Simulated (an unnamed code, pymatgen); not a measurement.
**Powder pattern of Li2ZnPbS4**

Space group I-42m (no. 121), a = 5.5626 Å, c = 11.5481 Å.

| site | atom | x | y | z |
| --- | --- | --- | --- | --- |
| 2a | Pb | 0 | 0 | 0 |
| 2b | Zn | 1/2 | 1/2 | 0 |
| 8i | S | 0.7359 | 0.2641 | 0.1272 |
| 4d | Li | 0 | 1/2 | 1/4 |

A made-up structure: cell and coordinates come from a PBE relaxation of a made-up starting structure.

Give the powder pattern for Cu Kα1 X-rays, λ = 1.54056 Å, 2θ from 5° to 50° (all lines; isotropic B of 0.66 Å² (Pb), 0.64 Å² (Zn), 0.82 Å² (S) and 1.09 Å² (Li)).

```
2θ (°)   d (Å)      I  hkl
15.333  5.7741   66.2  002
17.683  5.0115   41.5  101
22.587  3.9333   56.8  110
27.414  3.2507  100.0  112
28.168  3.1654   18.3  103
30.949  2.8870    4.2  004
32.157  2.7813    7.9  200
35.806  2.5057   35.5  202
36.932  2.4319   18.1  211
38.655  2.3274   27.7  114
42.337  2.1331    6.1  105
43.268  2.0893    9.2  213
45.233  2.0030   41.1  204
46.117  1.9667   19.2  220
47.183  1.9247    4.2  006
48.883  1.8616   13.5  222
49.764  1.8307    4.6  301
```

The strongest lines are 112 at 27.41°, 002 at 15.33° and 110 at 22.59°. Calculated with pymatgen: kinematic powder X-ray diffraction, neutral independent atoms without anomalous dispersion, Lorentz-polarisation factor of an unpolarised beam without monochromator.

Intensity goes as |F|² × multiplicity × Lorentz-polarisation factor, with F = Σ f exp(−B s²) × Σ exp 2πi(hx + ky + lz) over the elements, s = sin θ/λ (f in electrons):

| hkl | s (Å⁻¹) | Pb: f·T × phase sum | Zn: f·T × phase sum | S: f·T × phase sum | Li: f·T × phase sum | abs F | m | LP | I |
| --- | --- | --- | --- | --- | --- | --- | --- | --- | --- |
| 112 | 0.154 | 72.21 × (2.00) | 25.60 × (2.00) | 12.22 × (0.00+7.93i) | 1.84 × (4.00) | 224.9 | 8 | 32.8 | 100.0 |
| 002 | 0.087 | 78.17 × (2.00) | 28.23 × (2.00) | 14.49 × (-0.22) | 2.32 × (-4.00) | 200.3 | 2 | 109.4 | 66.2 |
| 103 | 0.158 | 71.81 × (2.00) | 25.43 × (-2.00) | 12.08 × (0.52) | 1.82 × (0.00) | 99.1 | 8 | 30.9 | 18.3 |

For 112, |F| is 75 % of what all atoms in phase would give; for 103 it is 33 %.

Q: Which lines appear with neutrons of λ = 2.0775 Å between 5° and 80°, and how strong are they (lines of intensity 1 or more; isotropic B of 0.36 Å² (Pb), 0.66 Å² (Zn), 0.79 Å² (S) and 0.82 Å² (Li))?

| 2θ (°) | d (Å) | I | hkl |
| --- | --- | --- | --- |
| 20.728 | 5.7741 | 100.0 | 002 |
| 23.925 | 5.0115 | 8.2 | 101 |
| 30.626 | 3.9333 | 97.9 | 110 |
| 37.270 | 3.2507 | 95.5 | 112 |
| 38.314 | 3.1654 | 7.3 | 103 |
| 48.982 | 2.5057 | 84.0 | 202 |
| 50.572 | 2.4319 | 9.6 | 211 |
| 53.015 | 2.3274 | 70.3 | 114 |
| 58.284 | 2.1331 | 3.4 | 105 |
| 59.626 | 2.0893 | 3.8 | 213 |
| 62.476 | 2.0030 | 76.2 | 204 |
| 63.765 | 1.9667 | 36.4 | 220 |
| 65.326 | 1.9247 | 13.9 | 006 |
| 67.832 | 1.8616 | 46.0 | 222 |
| 69.137 | 1.8307 | 4.6 | 301 |
| 72.388 | 1.7590 | 42.1 | 310 |
| 73.861 | 1.7288 | 29.8 | 116 |
| 75.715 | 1.6926 | 3.0 | 215 |
| 76.241 | 1.6827 | 55.6 | 312 |

The strongest lines are 002 at 20.73°, 110 at 30.63° and 112 at 37.27°. Calculated with pymatgen: kinematic powder neutron diffraction, constant wavelength, bound coherent scattering lengths of natural elements, Lorentz factor 1/(sin² θ cos θ), nuclear scattering alone.

Intensity goes as |F|² × multiplicity × Lorentz factor, with F = Σ b exp(−B s²) × Σ exp 2πi(hx + ky + lz) over the elements, s = sin θ/λ (b in fm):

| hkl | s (Å⁻¹) | Pb: b·T × phase sum | Zn: b·T × phase sum | S: b·T × phase sum | Li: b·T × phase sum | abs F | m | L | I |
| --- | --- | --- | --- | --- | --- | --- | --- | --- | --- |
| 002 | 0.087 | 9.38 × (2.00) | 5.65 × (2.00) | 2.83 × (-0.22) | -1.89 × (-4.00) | 37.0 | 2 | 31.4 | 100.0 |
| 112 | 0.154 | 9.33 × (2.00) | 5.59 × (2.00) | 2.79 × (0.00+7.93i) | -1.86 × (4.00) | 31.5 | 8 | 10.3 | 95.5 |
| 101 | 0.100 | 9.37 × (2.00) | 5.64 × (-2.00) | 2.82 × (-0.49) | -1.88 × (0.00) | 6.1 | 8 | 23.8 | 8.1 |

For 002, |F| is 61 % of what all atoms in phase would give; for 101 it is 10 %.

Scattering powers: Pb Z = 82, b = 9.405 fm, Zn Z = 30, b = 5.68 fm, S Z = 16, b = 2.847 fm and Li Z = 3, b = -1.9 fm. Li scatters neutrons with a negative length.

Run times and hardware (Li2ZnPbS4), all on 4 threads of Intel Xeon Platinum 8488C (Sapphire Rapids), shared host:

| program | run | level | atoms | k-mesh | cutoff | wall time |
| --- | --- | --- | --- | --- | --- | --- |
| pymatgen | X-ray powder pattern | – | – | – | – | 1.6 s |
| pymatgen | neutron powder pattern | – | – | – | – | 1.4 s |
| unnamed code | cell relaxation | PBE | 8 | 6×6×6 | 420 eV | 62 s |

[Logs are printed without paths, hosts, clocks, repeated set-up lines and the standing remarks that a program may print on its own settings, such as how far it seeks lower states.]

[A formula made up here can match a known compound.]
